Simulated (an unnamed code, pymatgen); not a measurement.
## Powder indexing, worked

The list is the powder pattern of one crystalline phase, taken with X-rays of λ = 0.8266 Å. Its formula is Sr2PH. Its calculated density is 3.21 g/cm³.

Simulated with pymatgen: kinematic powder X-ray diffraction, neutral independent atoms without anomalous dispersion, Lorentz-polarisation factor of an unpolarised beam without monochromator; no thermal factor. In this Laue class inequivalent planes fall at the same angle; a line is named by one strong member, which may differ between radiations. Listed are lines of intensity 2 or more between 1° and 35°.

2θ in degrees (relative intensity): 7.354 (7.6), 12.741 (3.0), 13.435 (70), 14.738 (19), 15.915 (100), 21.328 (2.4), 21.741 (43), 22.979 (2.3), 23.393 (35), 25.644 (13), 26.367 (25), 27.059 (23), 27.760 (10), 29.726 (5.7), 32.148 (14), 33.863 (12), 34.975 (21)

Find the lattice, the cell and the symmetry.

A cell with hexagonal axes accounts for every line: 1/d² = 4(h² + hk + k²)/(3a²) + l²/c². Least squares over the listed lines gives 4/(3a²) = 0.069403 and 1/c² = 0.002675 Å⁻².

| 2θ (°) | 1/d² obs | hkl | 1/d² calc |
| --- | --- | --- | --- |
| 7.354 | 0.02408 | 003 | 0.02407 |
| 12.741 | 0.07207 | 101 | 0.07208 |
| 13.435 | 0.08010 | 012 | 0.08010 |
| 14.738 | 0.09630 | 006 | 0.09630 |
| 15.915 | 0.11220 | 104 | 0.11220 |
| 21.328 | 0.20047 | 107 | 0.20047 |
| 21.741 | 0.20821 | 110 | 0.20821 |
| 22.979 | 0.23227 | 113 | 0.23228 |
| 23.393 | 0.24060 | 018 | 0.24060 |
| 25.644 | 0.28832 | 202 | 0.28831 |
| 26.367 | 0.30451 | 116 | 0.30451 |
| 27.059 | 0.32041 | 024 | 0.32041 |
| 27.760 | 0.33689 | 1 0 10 | 0.33690 |
| 29.726 | 0.38519 | 0 0 12 | 0.38519 |
| 32.148 | 0.44880 | 208 | 0.44881 |
| 33.863 | 0.49652 | 122 | 0.49652 |
| 34.975 | 0.52863 | 214 | 0.52862 |

Cell: a = 4.3831 Å, c = 19.3350 Å; volume 321.7 Å³.

All indices obey -h+k+l=3n, so the lattice is rhombohedrally centred (R). The space group sets no further condition on zones or rows. Absences alone leave R3, R-3, R32, R3m and R-3m; intensities must choose among them.

Z = ρV/(1.6605 M) = 3.21 × 321.7/(1.6605 × 207.22) = 3.00, so Z = 3.

Structure used (Sr2PH, R-3m (no. 166)):

```
site  atom    x    y       z
  6c    Sr  1/3  2/3  0.9142
  3b     P  2/3  1/3     5/6
  3a     H    0    0       0
```

The structure is made up (other elements in a known structure type) and was relaxed with DFT (PBE) in that symmetry; it need not be stable.

Wall times of the underlying runs (Sr2PH), all on 4 threads of Arm Neoverse V2, shared host:

| program | run | level | atoms | k-mesh | cutoff | wall time |
| --- | --- | --- | --- | --- | --- | --- |
| pymatgen | X-ray powder pattern | – | – | – | – | 1.3 s |
| unnamed code | cell relaxation | PBE | 4 | 8×8×8 | 420 eV | 14 s |

[Logs are printed without paths, hosts, clocks, repeated set-up lines and the standing remarks that a program may print on its own settings, such as how far it seeks lower states.]

[A formula made up here can match a known compound.]
